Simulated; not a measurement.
## KH (model cell, started as zinc blende): phonon inputs changed

Which inputs matter for the phonons of KH (model cell, started as zinc blende), and which break the run?

Main program and level: unnamed code; DFT PBEsol, scalar-relativistic, plane waves, PAW; PAW set soft_1.

The structure was built from a prototype and need not be the compound's stable phase.

### Step 1. Set-up

It takes space group F-43m (No. 216, cubic). The conventional cell has a = 6.126 Å, b = 6.126 Å, c = 6.126 Å, α = 90.00°, β = 90.00°, γ = 90.00°. Nearest to K lie 4 H at 2.65 Å. H has 4 K at 2.65 Å nearest. Farther neighbours are not listed.

### Step 2. Linear response at the zone centre

The cell comes from relaxations at this level that are not shown. The zone centre comes first: it holds the modes that light can see, as far as symmetry allows. The response to a homogeneous field gives the Born charges and the dielectric tensor, and its change with displacement the Raman tensors.

Input file input.yaml:

```yaml
crystal:
  lattice:
    - [0.0, 3.0630007824, 3.0630007824]
    - [3.0630007824, 0.0, 3.0630007824]
    - [3.0630007824, 3.0630007824, 0.0]
  atoms:
    - { symbol: K, position: [0.0, 0.0, 0.0] }
    - { symbol: H, position: [0.25, 0.25, 0.25] }
kpoints:
  mp_grid: { grid: [8, 8, 8] }
hamiltonian:
  xc: pbesol
  pseudopotentials: { kind: paw, paw: { folder: soft_1 }, xc_functional: pbe }
scf:
  occupations: { method: fixed }
output:
  eigenvalues: true
phonons:
  method: dfpt
  dielectric: true
  rigid_motions: translations
  raman: true
```

On the command line:

```console
> dft run input.yaml --threads 4 --pin off --max-ram 10240MiB --backend cpu --events-out ev --progress --plain --runs-dir out
```

Numbers of over 12 decimals in the logs are rounded to 6 here.

Log:

```text
Engine: dft, x86_64-unknown-linux-gnu
Pseudopotentials: kind: paw
Pseudopotential: K, paw, valence charge 9, recommended cutoff 420 eV (normal), soft_1/K.paw
Pseudopotential: H, paw, valence charge 1, recommended cutoff 420 eV (normal), soft_1/H.paw
Functional definition: PBEsol
  exchange = pbesol_x
  correlation = pbesol_c
Crystal: 2 atoms, lattice volume = 57.474 Å³
Basis set: ecut = 420 eV, 1139 PW (Γ), exchange–correlation on 60×60×60 points (8 copies of the dense FFT grid, shifted against one another)
Bands: 9, of which v1, the nominal top of the filled ones, is band 5 counted from 1 (4 counted from 0)
Symmetry: 24 space group operations
k-points: 95 of 512 (irreducible under 4 space group operations, time reversal used)
Non-local potential: K, projectors of the file, l = 0: 3, l = 1: 2, l = 2: 2
Non-local potential: H, projectors of the file, l = 0: 2, l = 1: 1
PAW form: soft (Blöchl's): semilocal exchange-correlation on the pseudo side does not see the compensation charge
PAW frozen core: K, regenerated for the run's functional, and the local potential with it (the file was generated under x = pbe(κ = 0.804, μ = 0.219515), c = pbe(β = 0.066725))
PAW one-centre angular grid: K, 110 points (default); XC on 64 Gauss nodes
PAW one-centre angular grid: H, 110 points (default); XC on 64 Gauss nodes
Initial density: superposition of atomic densities (chi_scale 0.1, normalization cell, long waves kept (reshape's long-wave potential 0.00 eV rms))
Initial wavefunctions: pseudopotential atomic-orbital guess
Functional: x = pbesol(κ = 0.804, μ = 0.123457), c = pbesol(β = 0.046)
SCF iter   1: F=—  HF=-1532.398078 eV  |F-HF|=—  |Δ(HF+E_count)|=         —  Δρ=3.96e-2  dr2=1.48e0  ethr=3.10e-3  ⟨swp⟩=4.0  Hψ=5335  notcnv=0  defer=162
preconditioner: auto → none  [insulator: Δε(μ)=4.739 eV  Ē_g=15.651 eV  n_scr=8 (ndim 8)  ℏωp=13.9 eV  f_vac=0.000  ε∞_Penn≈1.8]
SCF iter   2: F=—  HF=-1531.905169 eV  |F-HF|=—  |Δ(HF+E_count)|=   4.93e-1  Δρ=6.66e-3  dr2=5.50e-2  ethr=3.10e-3  ⟨swp⟩=2.1  Hψ=1953  notcnv=0  defer=163
SCF iter   3: F=—  HF=-1531.913792 eV  |F-HF|=—  |Δ(HF+E_count)|=   8.62e-3  Δρ=3.21e-3  dr2=5.06e-3  ethr=5.50e-4  ⟨swp⟩=2.0  Hψ=1152  notcnv=0  defer=178
SCF iter   4: F=—  HF=-1531.919935 eV  |F-HF|=—  |Δ(HF+E_count)|=   6.14e-3  Δρ=4.71e-4  dr2=1.67e-4  ethr=5.06e-5  ⟨swp⟩=3.0  Hψ=1280  notcnv=0  defer=178
SCF iter   5: F=—  HF=-1531.920115 eV  |F-HF|=—  |Δ(HF+E_count)|=   1.80e-4  Δρ=7.55e-5  dr2=3.71e-6  ethr=1.67e-6  ⟨swp⟩=2.0  Hψ=1440  notcnv=0  defer=178
SCF iter   6: F=—  HF=-1531.920124 eV  |F-HF|=—  |Δ(HF+E_count)|=   8.54e-6  Δρ=1.09e-5  dr2=1.42e-7  ethr=3.71e-8  ⟨swp⟩=2.1  Hψ=1398  notcnv=0  defer=122
SCF iter   7: F=—  HF=-1531.920124 eV  |F-HF|=—  |Δ(HF+E_count)|=   1.96e-7  Δρ=1.57e-6  dr2=2.93e-9  ethr=1.42e-9  ⟨swp⟩=2.0  Hψ=950  notcnv=0  defer=4
SCF iter   8: F=-1531.920124 eV  HF=-1531.920124 eV  |F-HF|=2.89e-11  |Δ(HF+E_count)|=  5.91e-10  Δρ=1.96e-7  dr2=3.12e-11  ethr=1.00e-12  ⟨swp⟩=7.1  Hψ=6304  notcnv=0
SCF 1 converged in 8 iterations: F = -1531.920124 eV  dr2 = 3.12e-11
  greatest PAW one-centre occupation: 0.987 electrons in one spin orbital (limit 2), on the K atom at site 0 (counted from 0), in its partial waves of l = 0
DFPT response loops at Γ: preconditioner auto → none (the input reference at scf.mixing.eps_inf says where Resta's filter doesn't serve); β = 0.50; Broyden in place of MSR1
── the response to a field inside a basis, on 8×8×8 k-points: an SCF that follows is theirs, and a resumed run solves both again ──
Bands: 6, of which v1, the nominal top of the filled ones, is band 5 counted from 1 (4 counted from 0)
k-points: 60 of 512 (irreducible under 6 space group operations, time reversal used)
Initial density: handed on by an earlier stage of this run
Initial wavefunctions: pseudopotential atomic-orbital guess (no wavefunctions were taken with the density)
Eigensolver: Dense (60 Hₖ)
SCF iter   1: F=—  HF=-1531.919796 eV  |F-HF|=—  |Δ(HF+E_count)|=         —  Δρ=1.19e-4  dr2=1.44e-6  ethr=1.00e-1
preconditioner: auto → none  [insulator: Δε(μ)=3.596 eV  Ē_g=13.532 eV  n_scr=8 (ndim 8)  ℏωp=13.9 eV  f_vac=0.171  ε∞_Penn≈2.0]
SCF iter   2: F=—  HF=-1531.919797 eV  |F-HF|=—  |Δ(HF+E_count)|=   1.88e-6  Δρ=5.85e-5  dr2=3.34e-7  ethr=1.44e-8
SCF iter   3: F=—  HF=-1531.919798 eV  |F-HF|=—  |Δ(HF+E_count)|=   7.29e-7  Δρ=5.55e-6  dr2=4.87e-9  ethr=3.34e-9
SCF iter   4: F=-1531.919798 eV  HF=-1531.919798 eV  |F-HF|=1.36e-11  |Δ(HF+E_count)|=   3.88e-9  Δρ=3.49e-7  dr2=4.24e-11  ethr=4.87e-11
SCF 1 converged in 4 iterations: F = -1531.919798 eV  dr2 = 4.24e-11
DFPT response loops at Γ: mixed as the last ones told, above
DFPT response loops at Γ: mixed as the last ones told, above
DFPT response loops at Γ: mixed as the last ones told, above
SCF converged after 8 iterations
Free energy (F): -1531.920124 eV
Harris-Foulkes:  -1531.920124 eV  (|F-HF|=2.89e-11)
Internal energy: -1531.920124 eV  (E = F + TS)
E sigma→0 (E₀):  -1531.920124 eV
Fermi energy:    0.429729 eV
--- Per-component energies (eV) ---
  E_band       = -130.057159
  E_kinetic    = 266.798071
  E_local      = -693.706329  (includes V_loc(G=0)·N_el)
  E_nonlocal   = 14.208784
  E_hartree    = 244.028665
  E_xc         = -141.974161
  E_vxc        = -174.876653  (∫ρ·V_xc dr)
  E_paw        = -762.556972  (= ΣΔE_a)
  E_vpaw       = -30.537583  (= ΣTr[D̂ρ^β])
  E_aug_tail   = -0.000805  (compensation charges beyond the density's cutoff)
  E_ewald      = -458.825261
  E_core_change = 0.107885  (= ΣΔE_core)
  E_smearing   = -0.000000  (= −TS)
  E_closure    = -0.000000  (closes the sum)
  Σ components = -1531.920124   (vs F -1531.920124, Δ=0.00e0)
--- Band table (eV; the first three rows and the last of 95) ---
  k-point 0: bands = ["-28.5849", "-12.0824", "-12.0824", "-12.0824", "-1.1962", "6.1872", "7.3855", "7.3855", "7.3855"]
  k-point 1: bands = ["-28.5830", "-12.1092", "-12.0856", "-12.0856", "-1.0351", "5.4881", "7.4745", "7.4745", "8.1557"]
  k-point 2: bands = ["-28.5783", "-12.1728", "-12.0934", "-12.0934", "-0.6205", "4.6656", "7.5367", "7.5367", "8.8152"]
  k-point 94: bands = ["-28.5675", "-12.2093", "-12.1865", "-12.1432", "0.4229", "4.7050", "5.4866", "6.6564", "9.5069"]
--- Phonons (Γ-DFPT): 2 representative perturbations + reference, on 95 of 512 k-points (Σ response iterations 8) ---
  k mesh reduced under 4 symmetry operations, with k and −k counted as one. Each operation leaves every solved perturbation unchanged. A smaller set is not considered because the run solves the response to a homogeneous field
  ASR residual: 1.099e-4 → 0.000e0 eV/Å²; symmetrization residual: 5.608e-7 eV/Å²
  ASR residual per site (eV/Å²): 2.04e-5 1.10e-4
  Γ frequencies (cm⁻¹): 0.00 0.00 0.00 525.89 525.89 525.89
  ε∞ (high-frequency dielectric tensor):
        2.450355     0.000000     0.000000
       -0.000000     2.450355     0.000000
       -0.000000     0.000000     2.450355
  ε⁰ (static dielectric tensor: ions relaxed, cell fixed):
        5.189820    -0.000000    -0.000000
       -0.000000     5.189820    -0.000000
       -0.000000    -0.000000     5.189820
  ε⁰ − ε∞ (ionic part):
        2.739465    -0.000000    -0.000000
       -0.000000     2.739465    -0.000000
       -0.000000    -0.000000     2.739465
  softest optical mode at Γ: 525.89 cm⁻¹; the repairs (sum rule, projections) moved no ω² at Γ by more than (5.53 cm⁻¹)²
  Born effective charges Z* (e; rows j = field, columns β = displacement):
    site 0:
         0.93251    0.00000   -0.00000
        -0.00000    0.93251   -0.00000
        -0.00000   -0.00000    0.93251
    site 1:
        -0.93251   -0.00000    0.00000
         0.00000   -0.93251    0.00000
         0.00000    0.00000   -0.93251
  Z* charge neutrality: 1.210e-5 e pre-enforcement
  k-mesh period / interband length: 34.7 Å / 1.14 Å = 30.49 at k = (0.0000, 0.0000, -0.5000), direct gap 3.922 eV — 14 or more, which is no proof of convergence
  Raman tensors (in the event stream and the table raman_tensors.tsv): an entry may err by 1.5e-3 Å², one of the second-order susceptibility by 2.5e-2 pm/V (basis, points and sum rule); their sum over the sites missed zero by 6.767e-5 Å² ahead of its enforcement
  optical modes at Γ without the LO–TO term, one row a degenerate level:
      ω (cm⁻¹)  modes    IR ((D/Å)²/amu)  static Raman (Å⁴/amu)  depolarisation
        525.89      3            61.2473                 2.4279           0.750
  optical modes at Γ + LO–TO along q̂ = [1.0000, 0.0000, 0.0000]:
      ω (cm⁻¹)  modes    IR ((D/Å)²/amu)  static Raman (Å⁴/amu)  depolarisation
        525.89      2            40.8315                 1.6186           0.750
        765.34      1            20.4158                 0.5590           0.750
  optical modes at Γ + LO–TO along q̂ = [0.0000, 1.0000, 0.0000]:
      ω (cm⁻¹)  modes    IR ((D/Å)²/amu)  static Raman (Å⁴/amu)  depolarisation
        525.89      2            40.8315                 1.6186           0.750
        765.34      1            20.4158                 0.5590           0.750
  optical modes at Γ + LO–TO along q̂ = [0.0000, 0.0000, 1.0000]:
      ω (cm⁻¹)  modes    IR ((D/Å)²/amu)  static Raman (Å⁴/amu)  depolarisation
        525.89      2            40.8315                 1.6186           0.750
        765.34      1            20.4158                 0.5590           0.750
```

Run time: 20 s. Hardware: 4 threads of Intel Xeon Platinum 8488C (Sapphire Rapids), shared host; peak memory 0.69 GiB.

The column dr2 measures how far the density is from self-consistency, as an energy; F and HF (Harris–Foulkes) agree once it is small.

This step gave:

```yaml
gap_on_the_k_mesh: 3.543 eV
volume_per_atom: 28.74 Å³
sum_rule_residual_before_enforcement: 1.10e-4 eV/Å²
miss_of_the_charge_sum_rule: 1.21e-5 e
point_group: -43m
highest_optical_mode_at_the_zone_centre_no_lo_to_term: 525.9 cm⁻¹
lowest_optical_zone_centre_mode: 525.9 cm⁻¹
mean_high_frequency_dielectric_constant: 2.450
largest_born_charge_third_of_the_trace: 0.9325 e
mean_static_dielectric_constant: 5.190
top_of_the_zone_centre_spectrum_with_the_field: 765.3 cm⁻¹
```

Without the LO-TO term. Patterns of degenerate modes are one choice out of their space. The modes at Γ (shares of kinetic energy by element, %):

```
mode  frequency (cm⁻¹)  symmetry  K %  H %
   1               0.0  acoustic   97    3
   2               0.0  acoustic   97    3
   3               0.0  acoustic   97    3
   4             525.9        T2    3   97
   5             525.9        T2    3   97
   6             525.9        T2    3   97
```

Displacements in mode 5 (525.9 cm⁻¹), the largest set to 1:
```
K1  -0.03  0.00  0.00
H2   1.00  0.00  0.00
```

Before it was imposed, the acoustic sum rule was missed by 1.1e-4 eV/Å² and the charge sum rule by 1.2e-5 e. Small misses are needed for a sound result but don't prove that mesh and cutoff are converged. The lowest optical mode is real, 526 cm⁻¹.

### Step 3. Response at finite wavevector

Stability and thermal properties need the whole zone. Linear response on a 4×4×4 q mesh gives force constants as far as a supercell of that size would, and the tensors from the zone-centre run are typed in so that the long-range dipole term is interpolated apart.

input.yaml, the sections that differ from step 2:

```yaml
phonons:
  method: dfpt
  qmesh: [4, 4, 4]
  temperatures: { t_max: 1000, t_step: 50 }
  qpath:
    path:
      - [[0.0, 0.0, 0.0], [-0.5, -0.5, 0.0], [-0.375, -0.375, 0.25]]
      - [[-0.375, 0.0, 0.375], [0.0, 0.0, 0.0], [0.0, 0.0, 0.5], [-0.5, -0.25, 0.25], [-0.5, -0.5, 0.0]]
    npoints: 10
  non_analytic_term:
    high_frequency_dielectric_tensor: [[2.4504, 0.0, 0.0], [0.0, 2.4504, 0.0], [0.0, 0.0, 2.4504]]
    born_effective_charges:
      - { species: K, tensor: [[0.9325, 0.0, 0.0], [0.0, 0.9325, 0.0], [0.0, 0.0, 0.9325]] }
      - { species: H, tensor: [[-0.9325, 0.0, 0.0], [0.0, -0.9325, 0.0], [0.0, 0.0, -0.9325]] }
    source: "zone-centre run at this cell"
# crystal, kpoints, hamiltonian, scf, output: as in step 2
```

Log:

```text
Warning: phonons: the dynamical matrix that this run interpolates holds no multipole term above the dipole-dipole one, and a site of this crystal is no centre of inversion, so its interpolated transverse optical and acoustic branches and sound speeds can stay off near Gamma, and the density of states and the thermodynamics with them. What a run solves at a wave vector of phonons.qpoints, Gamma apart, where the deck admits one, is free of this, and under fd what a larger phonons.supercell samples
[...]
Crystal: 2 atoms, lattice volume = 57.474 Å³
Basis set: ecut = 420 eV, 1139 PW (Γ), exchange–correlation on 60×60×60 points (8 copies of the dense FFT grid, shifted against one another)
Bands: 9, of which v1, the nominal top of the filled ones, is band 5 counted from 1 (4 counted from 0)
Symmetry: 24 space group operations
k-points: 29 of 512 (time reversal used)
[...]
SCF iter   1: F=—  HF=-1532.398060 eV  |F-HF|=—  |Δ(HF+E_count)|=         —  Δρ=3.96e-2  dr2=1.48e0  ethr=3.10e-3  ⟨swp⟩=4.0  Hψ=1629  notcnv=0  defer=44
[...]
SCF iter   9: F=-1531.920124 eV  HF=-1531.920124 eV  |F-HF|=4.55e-13  |Δ(HF+E_count)|=  4.75e-11  Δρ=1.24e-8  dr2=6.65e-14  ethr=1.00e-12  ⟨swp⟩=8.0  Hψ=1625  notcnv=0
SCF 1 converged in 9 iterations: F = -1531.920124 eV  dr2 = 6.65e-14
[...]
NSCF: frozen V_eff on 29 k-points
[...]
DFPT response loops at q = (0, 0, 0) (fractional): preconditioner auto → none (the input reference at scf.mixing.eps_inf says where Resta's filter doesn't serve); β = 0.50; Broyden in place of MSR1
[...]
SCF converged after 9 iterations
Free energy (F): -1531.920124 eV
[...]
Internal energy: -1531.920124 eV  (E = F + TS)
E sigma→0 (E₀):  -1531.920124 eV
Fermi energy:    0.429721 eV
[...]
--- Band table (eV; the first three rows and the last of 29) ---
[...]
--- Phonons (Γ-DFPT): 2 representative perturbations + reference (Σ response iterations 7) ---
  ASR residual: 4.249e-6 → 0.000e0 eV/Å²; symmetrization residual: 5.941e-7 eV/Å²
  ASR residual per site (eV/Å²): 4.25e-6 3.63e-6
  Γ frequencies (cm⁻¹): 0.00 0.00 0.00 525.89 525.89 525.89
--- Phonons (arbitrary-q DFPT): 8 irreducible q on the 4×4×4 mesh ---
  q = [0.0000, 0.0000, 0.0000] (star 1, of the zone-centre solve; hermiticity 1.19e-6, symmetrization 1.72e-13): -0.00 0.00 0.00 525.89 525.89 525.89
  q = [0.0000, 0.0000, 0.2500] (star 8, 2 solved perturbations on 288 of 512 k-point pairs; hermiticity 5.21e-7, symmetrization 4.28e-13): 29.42 29.42 93.19 530.04 530.04 746.47
[...]
q = [0.0000, 0.2500, 0.2500] (star 6, 4 solved perturbations in 528 linear systems a pass and spin channel, the states on 164 of 512 k-point pairs; hermiticity 2.42e-7, symmetrization 3.00e-13): 55.45 55.45 83.44 541.80 541.80 746.40
[...]
sum rule: each row above includes the acoustic sum rule's correction from the zone centre's row sums; it moved no ω² by more than (0.99 cm⁻¹)²
  mesh force constants: q→R imaginary residual 1.19e-18; ASR residual 4.249e-6 → 0.000e0 eV/Å²; symmetrization residual 6.661e-16 eV/Å²
  interpolated dispersion: 63 rows × 6 modes
  density of states and harmonic sums: on the 20×20×20 q-mesh, interpolated from the force constants of a 4×4×4 supercell (with the dipole–dipole term of supplied tensors)
  largest difference from the sums on the solved wave vectors: F 1.06e-2 eV, S 1.47e-5 and C_V 3.94e-6 eV/K
  zero-point energy: 0.128693 eV/cell   skipped modes (ω ≤ 0): 3   left out of the sums: 6.25e-5 of the cell's modes: C_V's classical limit lies that fraction below 3 k_B per atom; for a crystal, a wire or a layer, F and S can be off by more, and a phonons.interpolated_qmesh denser along its periods is the remedy for the sampling
```

Wall time 40 s (4 threads); peak memory 0.97 GiB; 2.4 min of CPU time.

Numbers from this step:

- sum-rule residual before enforcement: 4.25e-6 eV/Å²
- lowest frequency on the path: 0 cm⁻¹
- highest frequency on the path or at a solved wavevector: 765.3 cm⁻¹
- mean frequency: 346 cm⁻¹
- Debye temperature (second moment): 815 K
- logarithmic mean frequency: 214 cm⁻¹
- lowest mode on the q mesh (acoustic modes at Γ apart): 29.42 cm⁻¹
- zero-point energy per atom: 64.35 meV
- heat capacity at 300 K: 18.72 J/(mol atoms K)
- vibrational entropy at 300 K: 28.08 J/(mol atoms K)
- edges of the widest gap between branches, on path and mesh: 138.4, 525.9 cm⁻¹

Frequencies (cm⁻¹) solved at each irreducible wavevector; negative means imaginary. Frequencies by wavevector, by row:

```
q in reciprocal lattice units  star  mode 1  mode 2  mode 3  mode 4  mode 5  mode 6
                        0 0 0     1       0       0       0   525.9   525.9   525.9
                     0 0 0.25     8    29.4    29.4    93.2     530     530   746.5
                     0 0 -0.5     4    41.6    41.6   138.4   534.1   534.1   725.5
                  0 0.25 0.25     6    55.5    55.5    83.4   541.8   541.8   746.4
                  0 0.25 -0.5    24    64.8    88.5   123.3   545.3     587   703.3
                 0 0.25 -0.25    12    45.4    90.4   114.2   533.7     593   704.1
                  0 -0.5 -0.5     3    80.5    80.5     130   556.2   556.2   723.5
              0.25 -0.5 -0.25     6    94.9   109.6   110.3   561.4     629   661.1
```

Symmetry leaves 8 wavevectors to solve. The lowest mode among them, the acoustic zeros apart, lies at q = (0, 0, 0.25) and is real, 29.4 cm⁻¹.

(Continued in part 2 of 2.)

[Logs are printed without paths, hosts, clocks, repeated set-up lines and the standing remarks that a program may print on its own settings, such as how far it seeks lower states.]

[Hosts, paths, dates, database ids (printed as entryN), source tags and the programs' standing remarks are cut or masked in the printed files.]
